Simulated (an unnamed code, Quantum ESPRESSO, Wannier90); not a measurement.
# straight Be chain, spacing 2.15 Å: Wannier functions and conductance, part 2 of 5

How many channels does the wire offer, and does a small Wannier basis get them right? The wire: straight Be chain, spacing 2.15 Å.

Quantum ESPRESSO 7.5 and Wannier90 3.1.0; plane-wave DFT, PBE, GBRV ultrasoft pseudopotentials; cross-check by the unnamed code with PAW datasets.

So far. Step 2 (Self-consistent run): The run needed 9 iterations to bring the estimated error under 1e-07 Ry.

**4. Neighbour list from wannier90 -pp**

Level of this step: maximally localised Wannier functions and ballistic conductance; plane-wave DFT, PBE, GBRV ultrasoft pseudopotentials (Wannier90).

The .win file sets projections and windows: states in the frozen window are kept exactly, the outer window gives room to disentangle.

wan.win reads:

```
num_wann = 4
num_bands = 12
num_iter = 200
num_print_cycles = 20
conv_tol = 1e-8
conv_window = 5
guiding_centres = true
dis_num_iter = 1500
dis_conv_tol = 1e-8
dis_win_min = -13.3671
dis_win_max = 6.6329
dis_froz_max = -0.8671
search_shells = 120
fermi_energy = -2.3671

transport = true
transport_mode = bulk
one_dim_axis = z
dist_cutoff = 17.1
dist_cutoff_mode = one_dim
tran_win_min = -4.0
tran_win_max = 2.0
tran_energy_step = 0.02

bands_plot = true
bands_num_points = 96
begin kpoint_path
G 0.0 0.0 0.0 Z 0.0 0.0 0.5
end kpoint_path

begin projections
Be:s;p
end projections

begin unit_cell_cart
ang
  8.0000000000 0.0000000000 0.0000000000
  0.0000000000 8.0000000000 0.0000000000
  0.0000000000 0.0000000000 2.1500000000
end unit_cell_cart

begin atoms_frac
  Be 0.0000000000 0.0000000000 0.0000000000
end atoms_frac

mp_grid = 1 1 16
begin kpoints
  0.0 0.0 0.0000000000
  0.0 0.0 0.0625000000
  0.0 0.0 0.1250000000
  0.0 0.0 0.1875000000
  0.0 0.0 0.2500000000
  0.0 0.0 0.3125000000
  0.0 0.0 0.3750000000
  0.0 0.0 0.4375000000
  0.0 0.0 0.5000000000
  0.0 0.0 0.5625000000
  0.0 0.0 0.6250000000
  0.0 0.0 0.6875000000
  0.0 0.0 0.7500000000
  0.0 0.0 0.8125000000
  0.0 0.0 0.8750000000
  0.0 0.0 0.9375000000
end kpoints
```

The run is started by

```bash
OMP_NUM_THREADS=1 wannier90.x -pp wan > wan.pp.log
```

Log:

```text
+---------------------------------------------------+
             |                                                   |
             |                   WANNIER90                       |
             |                                                   |
             +---------------------------------------------------+
             |                                                   |
             |        Welcome to the Maximally-Localized         |
             |        Generalized Wannier Functions code         |
             |                             |
             |                                                   |
             |                                                   |
             |  Wannier90 Developer Group:                       |
             |    Giovanni Pizzi    (EPFL)                       |
             |    Valerio Vitale    (Cambridge)                  |
             |    David Vanderbilt  (Rutgers University)         |
             |    Nicola Marzari    (EPFL)                       |
             |    Ivo Souza         (Universidad del Pais Vasco) |
             |    Arash A. Mostofi  (Imperial College London)    |
             |    Jonathan R. Yates (University of Oxford)       |
             |                                                   |
             |  For the full list of Wannier90 3.x authors,      |
             |  please check the code documentation and the      |
             |  README on the GitHub page of the code            |
             |                                                   |
             |                                                   |
             |  Please cite                                      |
             |                                                   |
             |  [ref] "Wannier90 as a community code:            |
             |        new features and applications",            |
             |        G. Pizzi et al., J. Phys. Cond. Matt. 32,  |
             |        165902 (2020).                             |
             |            |
             |                                                   |
             |  in any publications arising from the use of      |
             |  this code. For the method please cite            |
             |                                                   |
             |  [ref] "Maximally Localized Generalised Wannier   |
             |         Functions for Composite Energy Bands"     |
             |         N. Marzari and D. Vanderbilt              |
             |         Phys. Rev. B 56 12847 (1997)              |
             |                                                   |
             |  [ref] "Maximally Localized Wannier Functions     |
             |         for Entangled Energy Bands"               |
             |         I. Souza, N. Marzari and D. Vanderbilt    |
             |         Phys. Rev. B 65 035109 (2001)             |
             |                                                   |
             |                                                   |
             | Copyright (c) 1996-2020                           |
             |        The Wannier90 Developer Group and          |
             |        individual contributors                    |
             |                                                   |
             |      Release: 3.1.0        5th March    2020      |
             |                                                   |
             | This program is free software; you can            |
             | redistribute it and/or modify it under the terms  |
             | of the GNU General Public License as published by |
             | the Free Software Foundation; either version 2 of |
             | the License, or (at your option) any later version|
             |                                                   |
             | This program is distributed in the hope that it   |
             | will be useful, but WITHOUT ANY WARRANTY; without |
             | even the implied warranty of MERCHANTABILITY or   |
             | FITNESS FOR A PARTICULAR PURPOSE. See the GNU     |
             | General Public License for more details.          |
             |                                                   |
             | You should have received a copy of the GNU General|
             | Public License along with this program; if not,   |
             | write to the Free Software Foundation, Inc.,      |
             | 675 Mass Ave, Cambridge, MA 02139, USA.           |
             |                                                   |
             +---------------------------------------------------+
[date or host left out]
             +---------------------------------------------------+

 ******************************************************************************
 * -> Using CODATA 2006 constant values                                       *
 *    (                      *
 * -> Using Bohr value from CODATA                                            *
 ******************************************************************************

 Running in serial (with parallel executable)

                                    ------
                                    SYSTEM
                                    ------

                              Lattice Vectors (Ang)
                    a_1     8.000000   0.000000   0.000000
                    a_2     0.000000   8.000000   0.000000
                    a_3     0.000000   0.000000   2.150000

                   Unit Cell Volume:     137.60000  (Ang^3)

                        Reciprocal-Space Vectors (Ang^-1)
                    b_1     0.785398   0.000000   0.000000
                    b_2     0.000000   0.785398   0.000000
                    b_3     0.000000   0.000000   2.922412

 *----------------------------------------------------------------------------*
 |   Site       Fractional Coordinate          Cartesian Coordinate (Ang)     |
 +----------------------------------------------------------------------------+
 | Be   1   0.00000   0.00000   0.00000   |    0.00000   0.00000   0.00000    |
 *----------------------------------------------------------------------------*
                                ------------
                                K-POINT GRID
                                ------------

             Grid size =  1 x  1 x 16      Total points =   16

 *---------------------------------- MAIN ------------------------------------*
 |  Number of Wannier Functions               :                 4             |
 |  Number of Objective Wannier Functions     :                 4             |
[...]
|  Write on-site energies <0n|H|0n> to file  :                 F             |
 |  Use guiding centre to control phases      :                 T             |
 |  Use phases for initial projections        :                 F             |
 |  Iterations before starting guiding centres:                 0             |
 |  Iterations between using guiding centres  :                 1             |
 *----------------------------------------------------------------------------*
 *------------------------------- DISENTANGLE --------------------------------*
 |  Using band disentanglement                :                 T             |
 |  Total number of iterations                :              1500             |
 |  Mixing ratio                              :             0.500             |
 |  Convergence tolerence                     :         1.000E-08             |
 |  Convergence window                        :                 3             |
 *----------------------------------------------------------------------------*
 *-------------------------------- PLOTTING ----------------------------------*
 |  Plotting interpolated bandstructure       :                 T             |
 |   Number of K-path sections                :                 1             |
 |   Divisions along first K-path section     :                96             |
 |   Output format                            :           gnuplot             |
 |   Output mode                              :               s-k             |
 *----------------------------------------------------------------------------*
 |   K-space path sections:                                                   |
 |    From: G       0.000  0.000  0.000     To: Z       0.000  0.000  0.500   |
 *----------------------------------------------------------------------------*
 *------------------------------- TRANSPORT ----------------------------------*
 |  Transport mode                            :              bulk             |
 |   Hamiltonian from external files          :                 F             |
 |   System extended in                       :                 z             |
 |   Centre of the unit cell to which WF are translated (fract. coords):      |
 |                                       0.000000,    0.000000,    0.000000   |
 |  Fermi energy (eV)                         :            -2.367             |
 *----------------------------------------------------------------------------*

 *---------------------------------- K-MESH ----------------------------------*
 +----------------------------------------------------------------------------+
 |                    Distance to Nearest-Neighbour Shells                    |
 |                    ------------------------------------                    |
 |          Shell             Distance (Ang^-1)          Multiplicity         |
 |          -----             -----------------          ------------         |
 |             1                   0.182651                      2            |
 |             2                   0.365301                      2            |
 |             3                   0.547952                      2            |
 |             4                   0.730603                      2            |
 |             5                   0.785398                      4            |
 |             6                   0.806357                      8            |
 |             7                   0.866196                      8            |
 |             8                   0.913254                      2            |
 |             9                   0.957654                      8            |
 |            10                   1.072675                      8            |
 |            11                   1.095904                      2            |
 |            12                   1.110721                      4            |
 |            13                   1.125638                      8            |
 |            14                   1.169250                      8            |
 |            15                   1.204526                      8            |
 |            16                   1.238528                      8            |
[...]
|           113                   2.978383                     16            |
 |           114                   2.981238                      8            |
 |           115                   2.995249                      8            |
 |           116                   3.001036                      8            |
 |           117                   3.026110                      8            |
 |           118                   3.036455                     16            |
 |           119                   3.082958                     16            |
 |           120                   3.096509                      8            |
 +----------------------------------------------------------------------------+
 | The b-vectors are chosen automatically                                     |
 | The following shells are used:   1,  5                                     |
 +----------------------------------------------------------------------------+
 |                        Shell   # Nearest-Neighbours                        |
 |                        -----   --------------------                        |
 |                          1               2                                 |
 |                          5               4                                 |
 +----------------------------------------------------------------------------+
 | Completeness relation is fully satisfied [Eq. (B1), PRB 56, 12847 (1997)]  |
 +----------------------------------------------------------------------------+
 |                  b_k Vectors (Ang^-1) and Weights (Ang^2)                  |
 |                  ----------------------------------------                  |
 |            No.         b_k(x)      b_k(y)      b_k(z)        w_b           |
 |            ---        --------------------------------     --------        |
 |             1         0.000000    0.000000    0.182651    14.987429        |
 |             2         0.000000    0.000000   -0.182651    14.987429        |
 |             3         0.785398    0.000000    0.000000     0.810569        |
 |             4         0.000000    0.785398    0.000000     0.810569        |
 |             5         0.000000   -0.785398    0.000000     0.810569        |
 |             6        -0.785398    0.000000    0.000000     0.810569        |
 +----------------------------------------------------------------------------+
 |                           b_k Directions (Ang^-1)                          |
 |                           -----------------------                          |
 |            No.           x           y           z                         |
 |            ---        --------------------------------                     |
 |             1         0.000000    0.000000    0.182651                     |
 |             2         0.785398    0.000000    0.000000                     |
 |             3         0.000000    0.785398    0.000000                     |
 +----------------------------------------------------------------------------+

 *============================================================================*

 Starting a new Wannier90 calculation ...

 Exiting... wan.nnkp written.
```

**5. Overlaps and projections**

pw2wannier90.x computes the overlaps between neighbouring k-points and the projections.

wan.p2w.in reads:

```
&inputpp
  prefix = 'nscf'
  outdir = './out'
  seedname = 'wan'
  write_mmn = .true.
  write_amn = .true.
  write_unk = .false.
/
```

The run is started by

```bash
OMP_NUM_THREADS=1 mpirun -n 2 pw2wannier90.x -in wan.p2w.in > wan.p2w.out
```

Log:

```text
[banner, memory and clock lines left out]
Program PW2WANNIER v.7.5 starts

          URL

     Reading nscf_save data

     ./out/nscf.save/

     IMPORTANT: XC functional enforced from input :
     Exchange-correlation= PBE
                           (   1   4   3   4   0   0   0)
     Any further DFT definition will be discarded
     Please, verify this is what you really want

     negative rho (up, down):  1.756E-03 0.000E+00
     Reading collected, re-writing distributed wavefunctions

      Spin CASE ( default = unpolarized )

  Wannier mode is: standalone

  -----------------
  *** Reading nnkp
  -----------------

  Checking info from wannier.nnkp file

  - Real lattice is ok
  - Reciprocal lattice is ok
  - K-points are ok
  - Number of wannier functions is ok (  4)
  - All guiding functions are given

  Projections:
    0.000000    0.000000    0.000000  0  1  1    1.000000
    0.000000    0.000000    0.000000  1  1  1    1.000000
    0.000000    0.000000    0.000000  1  2  1    1.000000
    0.000000    0.000000    0.000000  1  3  1    1.000000

  Reading data about k-point neighbours

  All neighbours are found

  Opening pp-files

  *** Compute  A projections

  Number of local k points =       16
       1       2       3       4       5       6       7       8       9      10
      11      12      13      14      15      16
  AMN calculated

  ---------------
  *** Compute  M
  ---------------

  Number of local k points =       16
       1       2       3       4       5       6       7       8       9      10
      11      12      13      14      15      16
  MMN calculated

  *** Orbital terms are not computed

  *** SHC terms are not computed

  ----------------
  *** Write bands
  ----------------

  *** Plot info is not printed

  *** Parity info is not printed

  ------------
  *** Stop pp
  ------------

     Internal routines:
```

(Continued in part 3 of 5.)

[Logs are printed without paths, hosts, clocks, repeated set-up lines and the standing remarks that a program may print on its own settings, such as how far it seeks lower states.]

[Hosts, paths, dates, database ids (printed as entryN), source tags and the programs' standing remarks are cut or masked in the printed files.]

[Maps of the electrostatic potential energy from the unnamed code leave out the sawtooth potential of an applied field or a dipole correction, so their vacuum need not be flat; planar profiles and work functions include it.]
